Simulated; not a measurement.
# How well the gap of AlGaP2 (zincblende [001] superlattice) (P-4m2) can be computed

Aim: a best estimate of the quasiparticle gap of AlGaP2 (zincblende [001] superlattice) (P-4m2), with each correction and its cost laid out.

Method: density functionals, hybrids, G0W0, plane waves, PAW.

The structure was built from a prototype and need not be the compound's stable phase.

## 1. The structure

It takes space group P-4m2 (No. 115, tetragonal). The conventional cell has a = 3.832 Å, b = 3.832 Å, c = 5.405 Å, α = 90.00°, β = 90.00°, γ = 90.00°. Nearest to Ga lie 4 P at 2.34 Å. Nearest to P lie 2 Ga at 2.34 Å and 2 Al at 2.35 Å. Nearest to Al lie 4 P at 2.35 Å. It derives from GaP. Farther neighbours are not listed.

The structure was relaxed with LDA. The runs that relaxed it are not among those shown. The default PAW set here is soft_2. Its files were made with PBE.

## 2. LDA bands

The cheap functional maps the bands first; the places of the edges decide which points the dearer methods must see.

This step: DFT, LDA, plane waves, PAW.

input.yaml

```yaml
crystal:
  lattice:
    - [3.8317978724, 0.0, 0.0]
    - [0.0, 3.8317970841, 0.0]
    - [0.0, 0.0, 5.4048412169]
  atoms:
    - { symbol: Ga, position: [0.0, 0.0, 0.124988612] }
    - { symbol: P, position: [0.5, 0.0, 0.3742376891] }
    - { symbol: Al, position: [0.5, 0.5, 0.6249884889] }
    - { symbol: P, position: [0.0, 0.5, 0.8757393448] }
kpoints:
  mp_grid: { grid: [6, 6, 4] }
  band_path:
    path:
      - [[0.0, 0.0, 0.0], [0.0, 0.5, 0.0], [0.5, 0.5, 0.0], [0.0, 0.0, 0.0], [0.0, 0.0, 0.5], [0.0, 0.5, 0.5], [0.5, 0.5, 0.5], [0.0, 0.0, 0.5]]
      - [[0.0, 0.5, 0.0], [0.0, 0.5, 0.5]]
      - [[0.5, 0.5, 0.0], [0.5, 0.5, 0.5]]
    npoints: 10
hamiltonian:
  xc: lda
scf:
  occupations: { method: fermi_dirac, width: 0.02 }
  n_extra_bands: 5
output:
  eigenvalues: true
  write_density: true
  write_potential: true
  elf: true
  volumetric_format: npy
```

Run with:

```sh
dft run input.yaml --threads 3 --pin off --max-ram 92160MiB --backend cuda --events-out ev --progress --plain --runs-dir out --devices 1 --max-vram 13GiB  # rebuilt from the run's record
```

Numbers of over 12 decimals in the logs are rounded to 6 here.

The program printed:

```text
scf.n_extra_bands = 5 over 13 filled bands (N_el = 26.0): the run solves 18 bands
GPUs: using 1 of 1 available (devices: 1).
Engine: dft, x86_64-unknown-linux-gnu
Pseudopotentials: kind: paw
Pseudopotential: Ga, paw, valence charge 13, recommended cutoff 420 eV (normal), Ga.paw
Pseudopotential: P, paw, valence charge 5, recommended cutoff 420 eV (normal), P.paw
Pseudopotential: Al, paw, valence charge 3, recommended cutoff 420 eV (normal), Al.paw
Functional definition: SPW92
  exchange = slater_x
  correlation = pw_c
device memory: the entry about to start is reckoned to put 1.0 GiB on a device that reports 40.5 GiB free (of which the cap on the GPU budget leaves the run 13.0 GiB)
GPU FFT provider: cuFFT
GPU libraries: cuBLAS 13.8.2, cuFFT 12.4.0, cuSOLVER 12.3.4
Crystal: 4 atoms, lattice volume = 79.358 Å³
Basis set: ecut = 420 eV, 1523 PW (Γ)
Bands: 18, of which v1, the nominal top of the filled ones, is band 13 counted from 1 (12 counted from 0)
Symmetry: 8 space group operations
Space group: P-4m2 (ITA 115), of the structure as read, at distance tolerance 4.3e-5 Å
k-points: 30 of 144 (time reversal used)
Non-local potential: Ga, projectors of the file, l = 0: 2, l = 1: 2, l = 2: 3, l = 3: 1
Non-local potential: P, projectors of the file, l = 0: 2, l = 1: 2, l = 2: 2
Non-local potential: Al, projectors of the file, l = 0: 2, l = 1: 2, l = 2: 1
PAW form: soft (Blöchl's): semilocal exchange-correlation on the pseudo side does not see the compensation charge
PAW frozen core: Ga, regenerated for the run's functional, and the local potential with it (the file was generated under x = pbe(κ = 0.804, μ = 0.219515), c = pbe(β = 0.066725))
PAW frozen core: P, regenerated for the run's functional, and the local potential with it (the file was generated under x = pbe(κ = 0.804, μ = 0.219515), c = pbe(β = 0.066725))
PAW frozen core: Al, regenerated for the run's functional, and the local potential with it (the file was generated under x = pbe(κ = 0.804, μ = 0.219515), c = pbe(β = 0.066725))
PAW one-centre angular grid: Ga, 590 points (default); XC on 64 Gauss nodes
PAW one-centre angular grid: P, 110 points (default); XC on 64 Gauss nodes
PAW one-centre angular grid: Al, 110 points (default); XC on 64 Gauss nodes
Initial density: superposition of atomic densities (neutral atoms: chi_scale 0, normalization atom), corrected by the library's trained network
Initial wavefunctions: pseudopotential atomic-orbital guess
GPU buffer pool allocated for 29160 grid points (all kernels)
GPU transforms: local potential and band sums: pruned to the plane-wave sphere, on 25×25×40
Functional: x = slater, c = lda
SCF iter   1: F=—  HF=-5673.793405 eV  |F-HF|=—  |Δ(HF+E_count)|=         —  Δρ=5.47e-3  dr2=2.33e-2  ethr=1.77e-3  ⟨swp⟩=9.1  Hψ=3807  notcnv=0
preconditioner: auto → none  [insulator: Δε(μ)=1.386 eV  Ē_g=12.727 eV  σ=0.020 eV  W_gap=1.00  n_scr=14 (ndim 8)  ℏωp=21.3 eV  f_vac=0.000  D(μ)=0.00/eV (n_scr^D=0)  ε∞_Penn≈3.8]
SCF iter   2: F=—  HF=-5673.784625 eV  |F-HF|=—  |Δ(HF+E_count)|=   8.78e-3  Δρ=2.59e-3  dr2=2.81e-3  ethr=8.95e-5  ⟨swp⟩=3.3  Hψ=1236  notcnv=0  defer=30
SCF iter   3: F=—  HF=-5673.784044 eV  |F-HF|=—  |Δ(HF+E_count)|=   5.81e-4  Δρ=9.01e-4  dr2=8.04e-4  ethr=1.08e-5  ⟨swp⟩=2.1  Hψ=1025  notcnv=0  defer=30
SCF iter   4: F=—  HF=-5673.783810 eV  |F-HF|=—  |Δ(HF+E_count)|=   2.34e-4  Δρ=3.32e-4  dr2=1.28e-4  ethr=3.09e-6  ⟨swp⟩=2.0  Hψ=965  notcnv=0  defer=30
SCF iter   5: F=—  HF=-5673.783785 eV  |F-HF|=—  |Δ(HF+E_count)|=   2.54e-5  Δρ=8.13e-5  dr2=8.49e-6  ethr=4.92e-7  ⟨swp⟩=2.2  Hψ=676  notcnv=0  defer=30
SCF iter   6: F=—  HF=-5673.783826 eV  |F-HF|=—  |Δ(HF+E_count)|=   4.09e-5  Δρ=1.70e-5  dr2=2.23e-7  ethr=3.27e-8  ⟨swp⟩=2.7  Hψ=1063  notcnv=0  defer=30
SCF iter   7: F=-5673.783826 eV  HF=-5673.783826 eV  |F-HF|=4.15e-9  |Δ(HF+E_count)|=   8.88e-9  Δρ=3.80e-6  dr2=1.00e-8  ethr=3.85e-10  ⟨swp⟩=7.8  Hψ=1950  notcnv=0
SCF 1 converged in 7 iterations: F = -5673.783826 eV  dr2 = 1.00e-8
[...]
device memory: the entry about to start is reckoned to put 1.9 GiB on a device that reports 34.4 GiB free (of which the cap on the GPU budget leaves the run 13.0 GiB)
NSCF: frozen V_eff on 93 k-points, pencils in batches of 32, up to order 80
SCF converged after 7 iterations
Free energy (F): -5673.783826 eV
Harris-Foulkes:  -5673.783826 eV  (|F-HF|=4.15e-9)
Internal energy: -5673.783826 eV  (E = F + TS)
E sigma→0 (E₀):  -5673.783826 eV
Fermi energy:    6.817101 eV
--- Per-component energies (eV) ---
  E_band       = -63.878403
  E_kinetic    = 282.185593
  E_local      = -2578.074215  (includes V_loc(G=0)·N_el)
  E_nonlocal   = 509.023831
  E_hartree    = 1184.383549
  E_xc         = -231.481642
  E_vxc        = -210.894321  (∫ρ·V_xc dr)
  E_paw        = -3436.661280  (= ΣΔE_a)
  E_vpaw       = -434.889516  (= ΣTr[D̂ρ^β])
  E_aug_tail   = -0.000115  (compensation charges beyond the density's cutoff)
  E_ewald      = -1405.178445
  E_core_change = 2.018899  (= ΣΔE_core)
  E_smearing   = -0.000000  (= −TS)
  E_closure    = 0.000000  (closes the sum)
  Σ components = -5673.783826   (vs F -5673.783826, Δ=0.00e0)
--- Band table (eV; the first three rows and the last of 30) ---
  k-point 0: bands = [... 9 lower, 3.6178, 6.0573, 6.1010, 6.1010, 7.5896, 7.8278, 8.9140, 10.2411, ... 1 higher]
  k-point 1: bands = [... 9 lower, 3.8563, 4.7892, 5.5263, 5.5263, 7.6906, 8.5857, 9.5467, 10.0241, ... 1 higher]
  k-point 2: bands = [... 9 lower, 4.4078, 4.4078, 4.7096, 4.7096, 8.2681, 8.6156, 9.9268, 9.9584, ... 1 higher]
  k-point 29: bands = [... 9 lower, 2.4748, 2.7199, 2.8507, 2.8507, 10.4972, 10.4972, 11.2655, 11.8065, ... 1 higher]
```

It took 5 s on 1 × NVIDIA H100 80GB HBM3 (shared by 6 runs) with 3 threads of AMD EPYC 7R13 (Zen 3), shared host; peak memory 0.92 GiB; 6 s of CPU time.

This step gave:

| Quantity | Value |
| --- | --- |
| filled bands | 13 |
| gap | 1.419 eV |
| valence top at | Γ |
| conduction bottom at | k = (0.450, 0.450, 0.000) |
| least direct gap | 1.489 eV |

The gap is indirect, with the least direct gap 0.07 eV higher.

The electronic bands at the labelled points (eV, zero at the top of the highest nominally filled band):

```csv
point,band 10,band 11,band 12,band 13,band 14,band 15,band 16,band 17
Γ,-2.48,-0.04,0.00,0.00,1.49,1.73,2.81,4.14
halfway,-2.48,-2.07,-1.23,-0.22,2.13,3.60,4.40,4.62
X,-3.26,-3.20,-1.08,-1.05,3.28,3.45,5.74,5.94
halfway,-2.91,-2.86,-2.39,-2.25,2.66,2.86,3.33,3.90
M,-2.51,-2.47,-2.47,-2.41,1.43,1.43,1.52,2.47
halfway,-3.25,-3.25,-1.53,-1.53,2.35,3.73,4.38,5.54
Γ,-2.48,-0.04,0.00,0.00,1.49,1.73,2.81,4.14
halfway,-2.24,-1.31,-0.57,-0.57,1.59,2.48,3.45,3.92
Z,-1.69,-1.69,-1.39,-1.39,2.17,2.51,3.83,3.86
halfway,-1.53,-1.42,-1.40,-1.17,2.69,3.32,4.54,4.74
R,-1.00,-0.99,-0.95,-0.91,1.67,2.68,4.47,4.52
halfway,-3.14,-2.86,-1.77,-1.76,3.41,4.03,4.16,4.35
A,-3.63,-3.38,-3.25,-3.25,4.40,4.40,5.16,5.71
halfway,-3.28,-3.18,-1.08,-1.00,3.16,3.59,5.77,5.90
Z,-1.69,-1.69,-1.39,-1.39,2.17,2.51,3.83,3.86
jump to X,-3.26,-3.20,-1.08,-1.05,3.28,3.45,5.74,5.94
halfway,-2.09,-2.02,-1.02,-1.02,2.73,3.37,4.58,4.73
R,-1.00,-0.99,-0.95,-0.91,1.67,2.68,4.47,4.52
jump to M,-2.51,-2.47,-2.47,-2.41,1.43,1.43,1.52,2.47
halfway,-3.12,-2.91,-2.91,-2.91,2.57,2.57,2.80,3.55
A,-3.63,-3.38,-3.25,-3.25,4.40,4.40,5.16,5.71
```

Electrostatic potential energy in the ca plane at fractional y = 0.000, with atoms of Ga and P within 0.2 Å of it. With pseudopotentials it is smooth inside the atoms' cores, unlike the true potential.

Values in eV, 10 rows by 15 columns, each cell a mean:
```
-16 -16 -16 -16  -6   5   9  10  10  11  11  10  10   7  -1
 -7 -14 -15 -10   0   5   7   8  10  10  10  10  10   8   4
  5   2   1   1  -1  -7  -6   2   7   9  10  10  10   9   8
  9   8   6  -2 -25 -45 -44 -19   2   8  10  10  10  10  10
 10   9   6  -9 -44 -53 -52 -38  -2   7   9  10  10  10  10
  9   9   6  -6 -38 -53 -52 -31   0   8   9  10  10  10  10
  7   6   5   1 -11 -26 -24  -6   5   9  10  10  10  10   9
  0  -7  -8  -3   2   2   3   6   9  10  10  10  10   9   6
-13 -17 -17 -15  -3   6   8   9  10  10  11  10  10   8   1
-17 -16 -15 -17  -8   5   9  10  11  11  11  10   9   7  -3
```
Columns run along c (5.4 Å; values clipped at the 3rd and 97th percentile), rows up along a (3.8 Å). Atoms in or near the plane, at fractional coordinates: Ga at (0.12, 0.00), P at (0.37, 0.50).

Valence density in the ca plane at fractional y = 0.000, with atoms of Ga and P within 0.2 Å of it. It is the smooth field of the valence electrons, not physical close to the nuclei.

Ten steps, logarithmic in the rise over the least value, from '0' (0 e/Å³) to '9' (32 e/Å³), each cell a mean:
```
388521000000001
133211100000000
011222110000000
001222221000000
001220021100000
001221121000000
001222211000000
112221110000000
256311000000001
499620000000001
```
Columns run along c (5.4 Å), rows up along a (3.8 Å). Atoms in or near the plane, at fractional coordinates: Ga at (0.12, 0.00), P at (0.37, 0.50).

## 3. LDA+SOC

The many-body steps leave out spin-orbit coupling, so its effect is taken from a two-component run, with twice the bands.

This step: DFT, LDA with spin-orbit coupling, plane waves, PAW.

input.yaml, the sections that differ from step 2:

```yaml
kpoints:
  mp_grid: { grid: [6, 6, 4] }
  band_path:
    path:
      - [0.0, 0.0, 0.0]
      - [0.0, 0.5, 0.0]
      - [0.5, 0.5, 0.0]
      - [0.0, 0.0, 0.5]
      - [0.0, 0.5, 0.5]
      - [0.5, 0.5, 0.5]
      - [0.45, 0.45, 0.0]
    npoints: 1
scf:
  occupations: { method: fixed }
  n_extra_bands: 10
magnetization:
  noncollinear: true
  spin_orbit: true
output:
  eigenvalues: true
# crystal, hamiltonian: as in step 2
```

The program printed:

```text
[...]
GPUs: using 1 of 1 available (devices: 1).
[...]
non-collinear run that drives no moment, with spin-orbit: no starting moment large enough to seed its density (crystal.atoms[].spin), no starting occupations that ask for one, no magnetisation constraint and no magnetic field, so the semilocal B_xc is pinned to zero
[...]
GPU FFT provider: cuFFT
[...]
k-point 0: bands = [... 22 lower, 6.1039, 6.1039, 6.1258, 6.1258, 7.5895, 7.5895, 7.8282, 7.8282, ... 6 higher]
  k-point 1: bands = [... 22 lower, 5.5094, 5.5094, 5.5432, 5.5432, 7.6905, 7.6905, 8.5858, 8.5858, ... 6 higher]
  k-point 2: bands = [... 22 lower, 4.6945, 4.6945, 4.7245, 4.7245, 8.2681, 8.2681, 8.6147, 8.6147, ... 6 higher]
  k-point 29: bands = [... 22 lower, 2.8353, 2.8353, 2.8661, 2.8661, 10.4956, 10.4956, 10.4984, 10.4984, ... 6 higher]
[key lines of the parts left out:]
SCF converged after 8 iterations
Magnetization: |M| = 0.0000 μB,  M = (+0.0000, +0.0000, +0.0000) μB
Free energy (F): -5673.864982 eV
Fermi energy:    6.125769 eV
```

The job ended after 4.3 s (1 × NVIDIA H100 80GB HBM3 (shared by 6 runs) with 3 threads; peak memory 0.93 GiB; 8.1 s of CPU time).

Numbers from this step:

* gap: 1.392 eV
* valence top at: Γ
* conduction bottom at: k = (0.450, 0.450, 0.000)
* least direct gap: 1.464 eV

The gap stands −0.03 eV against LDA.

## 4. HSE06

The screened hybrid is the usual rung above semilocal functionals: a quarter of exact exchange, cut off beyond a few ångström.

This step: DFT, HSE06, plane waves, PAW.

input.yaml: that of step 3 with these lines changed.

```diff
@@ -11,3 +11,3 @@
 kpoints:
-  mp_grid: { grid: [6, 6, 4] }
+  mp_grid: { grid: [4, 4, 4] }
   band_path:
@@ -23,10 +23,11 @@
 hamiltonian:
-  xc: lda
+  xc: hse06
 scf:
   occupations: { method: fixed }
-  n_extra_bands: 10
-magnetization:
-  noncollinear: true
-  spin_orbit: true
+  n_extra_bands: 5
 output:
   eigenvalues: true
+  write_density: true
+  write_potential: true
+  elf: true
+  volumetric_format: npy
```

The program printed:

```text
[...]
GPUs: using 1 of 1 available (devices: 1).
[...]
davidson cushion auto → on  (no smearing: the cushion is to keep the highest requested band from converging to the state above it; pin scf.eigensolver.cushion to override)
[...]
GPU FFT provider: cuFFT
GPU libraries: cuBLAS 13.8.2, cuFFT 12.4.0, cuSOLVER 12.3.4
Crystal: 4 atoms, lattice volume = 79.358 Å³
Basis set: ecut = 420 eV, 1523 PW (Γ)
[...]
Fermi energy:    5.854308 eV
[...]
--- Band table (eV; the first three rows and the last of 18) ---
  k-point 0: bands = [... 9 lower, 3.1526, 5.8444, 5.8543, 5.8543, 8.1470, 8.5585, 9.8023, 11.0149, ... 1 higher]
  k-point 1: bands = [... 9 lower, 3.4180, 4.5554, 5.2494, 5.2494, 8.3154, 9.2701, 10.3081, 10.9259, ... 1 higher]
  k-point 2: bands = [... 9 lower, 4.0322, 4.0322, 4.3581, 4.3581, 8.9648, 9.2944, 10.7203, 10.7251, ... 1 higher]
  k-point 17: bands = [... 9 lower, 1.9965, 2.1759, 2.4000, 2.4000, 11.1869, 11.1869, 12.2847, 12.7127, ... 1 higher]
[key lines of the parts left out:]
Free energy (F): -5835.952296 eV
```

The job ended after 13 s (1 × NVIDIA H100 80GB HBM3 (shared by 6 runs) with 3 threads; peak memory 1.4 GiB; 19 s of CPU time).

Numbers from this step:

```yaml
gap: 2.240 eV
valence_top_at: Γ
conduction_bottom_at: M
least_direct_gap: 2.293 eV
```

The gap stands +0.82 eV against LDA.

## 5. G0W0, 4×4×4 mesh, 59 empty bands, screening to 48 eV

Now the one-shot GW correction: screening in the RPA, then the self-energy of the levels asked for.

This step: G0W0 on LDA, plane waves, PAW.

input.yaml

```yaml
crystal:
  lattice:
    - [3.8317978724, 0.0, 0.0]
    - [0.0, 3.8317970841, 0.0]
    - [0.0, 0.0, 5.4048412169]
  atoms:
    - { symbol: Ga, position: [0.0, 0.0, 0.124988612] }
    - { symbol: P, position: [0.5, 0.0, 0.3742376891] }
    - { symbol: Al, position: [0.5, 0.5, 0.6249884889] }
    - { symbol: P, position: [0.0, 0.5, 0.8757393448] }
kpoints:
  mp_grid: { grid: [4, 4, 4] }
hamiltonian:
  xc: lda
scf:
  occupations: { method: fixed }
gw:
  n_empty_bands: 59
  ecut_chi: 48
  qp_bands: [v2, c2]
  qp_kpoints: band_edges
  screening: { model: contour_deformation }
```

The program printed:

```text
GPUs: using 1 of 1 available (devices: 1).
[...]
GPU FFT provider: cuFFT
GPU libraries: cuBLAS 13.8.2, cuFFT 12.4.0, cuSOLVER 12.3.4
Crystal: 4 atoms, lattice volume = 79.358 Å³
Basis set: ecut = 420 eV, 1523 PW (Γ)
Bands: 17, of which v1, the nominal top of the filled ones, is band 13 counted from 1 (12 counted from 0)
Symmetry: 8 space group operations
[...]
k-points: 18 of 64 (time reversal used)
[...]
1    15      8.5882    -6.8657    -3.8382   -11.3883  0.7839     9.2789     9.2726  root
[...]
15    12      3.6398   -15.8564     2.5419   -13.2233  0.7455     3.5485     3.5487  root
    15    13      3.7041   -15.7916     2.6498   -12.9999  0.7423     3.5618     3.5621  root
    15    14      7.5350    -6.2070    -3.5159   -10.2214  0.7925     8.0362     8.0335  root
    15    15      7.5350    -6.2070    -3.5159   -10.2214  0.7925     8.0362     8.0335  root
[key lines of the parts left out:]
SCF converged after 7 iterations
Free energy (F): -5673.705018 eV
Fermi energy:    6.115654 eV
```

It took 11 s on 1 × NVIDIA H100 80GB HBM3 (shared by 6 runs) with 3 threads; peak memory 1 GiB.

This step gave:

```
bands summed                                 : 72
RPA ε∞ on this mesh (eigenvalues)            : 10.28, 12.26, 12.26
plane waves in the screening matrix          : 59
G0W0 gap on the mesh                         : 1.852 eV
k of the valence top                         : 0, 0, 0
k of the conduction bottom                   : -0.5, -0.5, 0
starting gap on the mesh                     : 1.419 eV
least direct G0W0 gap on the computed points : 1.909 eV
```

The gap on the mesh goes from 1.42 eV to 1.85 eV, a correction of +0.43 eV. Between the two edge states, bare exchange in place of the xc potential would open the gap by 5.80 eV, and correlation takes back 5.36 eV.

(Continued in part 2 of 2.)

[Paths, hosts, dates, memory and timing lines, banners, echoed tables and standing remarks are left out of the program output.]

[Logs are printed without paths, hosts, clocks, repeated set-up lines and the standing remarks that a program may print on its own settings, such as how far it seeks lower states.]

[Runs of the session that timed out or met a known fault of the program may be left out.]

[Cells called generated may have been cut or substituted from an entry of the Crystallography Open Database or the Materials Project.]

[Hosts, paths, dates, database ids (printed as entryN), source tags and the programs' standing remarks are cut or masked in the printed files.]
